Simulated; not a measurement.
# SiTe2 monolayer (2H): phonon inputs changed, part 2 of 2

Aim: a phonon run on SiTe2 monolayer (2H) at the usual settings, then tests of other inputs against it.

DFT PBEsol, scalar-relativistic, plane waves, PAW.

So far, highest frequency on the path or at a solved wavevector (cm⁻¹): step 3 (phonons on a q mesh) 258.

## Step 6: Test: listed wavevectors

The change under test: listed wavevectors. Wavevectors can be solved one by one, with no interpolation.

The input, input.yaml:

```yaml
crystal:
  lattice:
    - [3.5095094193, 0.0, 0.0]
    - [-1.7547547097, 3.0393243119, 0.0]
    - [0.0, 0.0, 31.0]
  atoms:
    - { symbol: Si, position: [0.3333333333, 0.6666666667, 0.3225806452] }
    - { symbol: Te, position: [0.6666666667, 0.3333333333, 0.3837362974] }
    - { symbol: Te, position: [0.6666666667, 0.3333333333, 0.261424993] }
  periodic: [true, true, false]
kpoints:
  mp_grid: { grid: [18, 18, 1] }
hamiltonian:
  xc: pbesol
scf:
  occupations: { method: methfessel_paxton, width: 0.2 }
output:
  eigenvalues: true
phonons:
  method: dfpt
  qpoints: [[0.5, 0, 0], [0.5, 0.5, 0], [0.25, 0, 0]]
```

Started as:

```
$ dft run input.yaml --threads 4 --pin off --max-ram 14336MiB --backend cpu --events-out ev --progress --plain --runs-dir out
```

Numbers of over 12 decimals in the logs are rounded to 6 here.

The log of the run:

```text
Warning: the 18x18x1 k mesh does not hold 1 of the 3 requested q, among them q = (0.25, 0, 0) of phonons.qpoints (the mesh's divisions times q: (4.5, 0, 0)), which it misses, and the deck smears. If the converged state has partly filled bands (fractional occupations, or a band filled at one k or k + q and empty at another: a metal; a gapped crystal whose smearing reaches a band edge, as Fermi-Dirac does for a gap under about twenty widths; or one whose k mesh leaves the Fermi level beyond a band edge at some k + q) the run will refuse this, after the SCF or at the pair pass of the first q whose k + q partners show such bands. [rest of the remark cut]
Warning: the 18x18x1 k mesh does not hold 1 of the 3 requested q, among them q = (0.25, 0, 0) of phonons.qpoints (the mesh's divisions times q: (4.5, 0, 0)), which it misses. Where each spin channel of the converged state fills one whole number of bands, its own, at every k and k + q (a gapped crystal under scf.occupations.method: fixed, without spin polarisation, is such a state), the run solves such a q all the sam [...]
Warning: crystal.symmetry: narrowed to the stabiliser of the run's FFT grids — unitary ops 12 → 6. A phonons.method: dfpt run fills in the rows of the dynamical matrix that it does not solve by its symmetry operations, which is exact only for operations that map its FFT grids onto themselves: filled in by any other, the frequencies could depend on the order in which like atoms are typed, or, by more than the grids' own error, on where the crystal sits among the grids' points. Excluded: 6 operations. The run can therefore solve more perturbations, solve them on more k-points, or both, and cost more. [rest of the remark cut]
Engine: dft, x86_64-unknown-linux-gnu
Pseudopotentials: kind: paw
Pseudopotential: Si, paw, valence charge 4, recommended cutoff 420 eV (normal), Si.paw
Pseudopotential: Te, paw, valence charge 16, recommended cutoff 420 eV (normal), Te.paw
Functional definition: PBEsol
  exchange = pbesol_x
  correlation = pbesol_c
Crystal: 3 atoms, lattice volume = 330.663 Å³
Basis set: ecut = 420 eV (smoothed over ±3.0 %; plane waves to 437.0 eV, density to 1747.9 eV), 6723 PW (Γ), exchange–correlation on 48×48×432 points (8 copies of the dense FFT grid, shifted against one another)
Bands: 22, of which v1, the nominal top of the filled ones, is band 18 counted from 1 (17 counted from 0)
Symmetry: 12 space group operations
k-points: 91 of 324 (irreducible under 2 space group operations, time reversal used)
Non-local potential: Si, projectors of the file, l = 0: 2, l = 1: 2, l = 2: 2
Non-local potential: Te, projectors of the file, l = 0: 2, l = 1: 2, l = 2: 2, l = 3: 2
PAW form: soft (Blöchl's): semilocal exchange-correlation on the pseudo side does not see the compensation charge
[...]
SCF iter   3: F=—  HF=-14423.718104 eV  |F-HF|=—  |Δ(HF+E_count)|=   1.05e-4  S|Δr|=    0.00e0  Δρ=2.02e-4  dr2=2.16e-4  ethr=1.64e-6  ⟨swp⟩=3.0  Hψ=4338  notcnv=0  defer=12
SCF iter   4: F=—  HF=-14423.718040 eV  |F-HF|=—  |Δ(HF+E_count)|=   6.36e-5  S|Δr|=    0.00e0  Δρ=5.06e-5  dr2=1.83e-5  ethr=5.99e-7  ⟨swp⟩=3.6  Hψ=4918  notcnv=0  defer=12
SCF iter   5: F=—  HF=-14423.718038 eV  |F-HF|=—  |Δ(HF+E_count)|=   2.87e-6  S|Δr|=    0.00e0  Δρ=1.19e-5  dr2=5.40e-7  ethr=5.07e-8  ⟨swp⟩=3.5  Hψ=4629  notcnv=0  defer=12
SCF iter   6: F=—  HF=-14423.718073 eV  |F-HF|=—  |Δ(HF+E_count)|=   3.52e-5  S|Δr|=    0.00e0  Δρ=2.65e-6  dr2=2.88e-8  ethr=1.50e-9  ⟨swp⟩=3.8  Hψ=4550  notcnv=0  defer=12
SCF iter   7: F=—  HF=-14423.718073 eV  |F-HF|=—  |Δ(HF+E_count)|=   3.57e-8  S|Δr|=    0.00e0  Δρ=3.34e-7  dr2=4.01e-10  ethr=7.99e-11  ⟨swp⟩=3.8  Hψ=4582  notcnv=0  defer=12
SCF iter   8: F=-14423.718073 eV  HF=-14423.718073 eV  |F-HF|=4.26e-10  |Δ(HF+E_count)|=   3.89e-9  S|Δr|=    0.00e0  Δρ=5.00e-8  dr2=9.31e-12  ethr=1.00e-12  ⟨swp⟩=14.8  Hψ=19585  notcnv=0
SCF 1 converged in 8 iterations: F = -14423.718073 eV  dr2 = 9.31e-12
[...]
DFPT response loops at Γ: preconditioner auto → none (partly filled bands, converged f_vac=0.737); β = 0.50; Broyden in place of MSR1
Step failed. What follows is not a result of the run: it is the report of the last solve that finished, which converged after 8 SCF iterations.
Free energy (F): -14423.718073 eV
Harris-Foulkes:  -14423.718073 eV  (|F-HF|=4.26e-10)
Internal energy: -14423.721077 eV  (E = F + TS)
E sigma→0 (E₀):  -14423.718824 eV
Entropy (-TS):   0.003004 eV (1.001 meV/atom)
Fermi energy:    -4.780315 eV
--- Per-component energies (eV) ---
  E_band       = -991.856938
  E_kinetic    = 402.011779
  E_local      = -64177.574781  (includes V_loc(G=0)·N_el)
  E_nonlocal   = -590.154312
  E_hartree    = 32195.866570
  E_xc         = -301.894530
  E_vxc        = -255.662080  (∫ρ·V_xc dr)
  E_paw        = -9667.580725  (= ΣΔE_a)
  E_vpaw       = -762.210639  (= ΣTr[D̂ρ^β])
  E_aug_tail   = -0.000107  (compensation charges beyond the density's cutoff)
  E_ewald      = 27714.823839
  E_core_change = 0.781191  (= ΣΔE_core)
  E_smearing   = 0.003004  (= −TS)
  E_closure    = -0.000000  (closes the sum)
  Σ components = -14423.718073   (vs F -14423.718073, Δ=0.00e0)
--- Band table (eV; the first three rows and the last of 91) ---
  k-point 0: bands = [... 14 lower, -4.0919, -4.0919, -3.5165, -2.8954, -2.8954, -1.0657, -1.0657, -0.7238]
  k-point 1: bands = [... 14 lower, -4.6978, -4.2238, -3.3043, -3.2638, -2.9843, -1.2319 (-1.2319°), -0.9443, -0.6321]
  k-point 2: bands = [... 14 lower, -5.7313, -4.5479, -4.2252, -3.2220, -3.0869, -1.6343 (-1.6342°), -0.6763, -0.4515]
  k-point 90: bands = [... 14 lower, -8.9719, -8.6435, -7.1125, -5.7308, -4.9711, -2.9787, -0.8826, -0.2237]
  ° read free of the cell's end (the report's vacuum.weakly_bound_levels)
End of that report.
Error: the 18x18x1 k mesh cannot serve 1 of the 3 requested q, among them q = (0.25, 0, 0) of phonons.qpoints (the mesh's divisions times q: (4.5, 0, 0)), which it misses, and this state has partly filled bands (fractional occupations, or a band filled at one k or k + q and empty at another: a metal; a gapped crystal whose smearing reaches a band edge, as Fermi-Dirac does for a gap under about twenty widths; or one w [...]
```

Elapsed: 14 s, on 4 threads of Intel Xeon 6975P-C (Granite Rapids), shared host; peak memory 1.8 GiB.

The run ended with an error after its SCF cycle had converged; no result of it is taken.

The program's message: “the 18x18x1 k mesh cannot serve 1 of the 3 requested q, among them q = (0.25, 0, 0) of phonons.qpoints (the mesh's divisions times q: (4.5, 0, 0)), which it misses, and this state has partly filled ba …”

## Step 7: Results

```yaml
highest_optical_mode_at_the_zone_centre_no_lo_to_term_base: 194 cm⁻¹
lowest_optical_zone_centre_mode_base: 62.0 cm⁻¹
highest_optical_mode_at_the_zone_centre_no_lo_to_term_symmetry_off: 194 cm⁻¹
lowest_optical_zone_centre_mode_symmetry_off: 62.0 cm⁻¹
```

**Reading.** With Raman by displacements the run was refused at the start: Raman tensors asked of finite displacements. With symmetry off the modes at Γ move by less than 0.1 cm⁻¹. With listed wavevectors the run ended with an error. The base run itself has imaginary modes: it ran to its end, but the structure is not a minimum. With no gap, or one that is small against the smearing, the frequencies hang on the k mesh and the smearing, most of all near Kohn anomalies. In a sheet or slab the interpolated bending branch near Γ is rough, since the rotational sum rule isn't imposed. Spin-orbit coupling is left out, which can matter for the heavy elements here. A phonon run warned that its eigensolver left some bands unconverged in a pass. The starting cell was built on a prototype and not taken from a measurement. These are harmonic frequencies at zero temperature: anharmonic shifts, linewidths and thermal expansion are left out.

[Logs are printed without paths, hosts, clocks, repeated set-up lines and the standing remarks that a program may print on its own settings, such as how far it seeks lower states.]

[Hosts, paths, dates, database ids (printed as entryN), source tags and the programs' standing remarks are cut or masked in the printed files.]
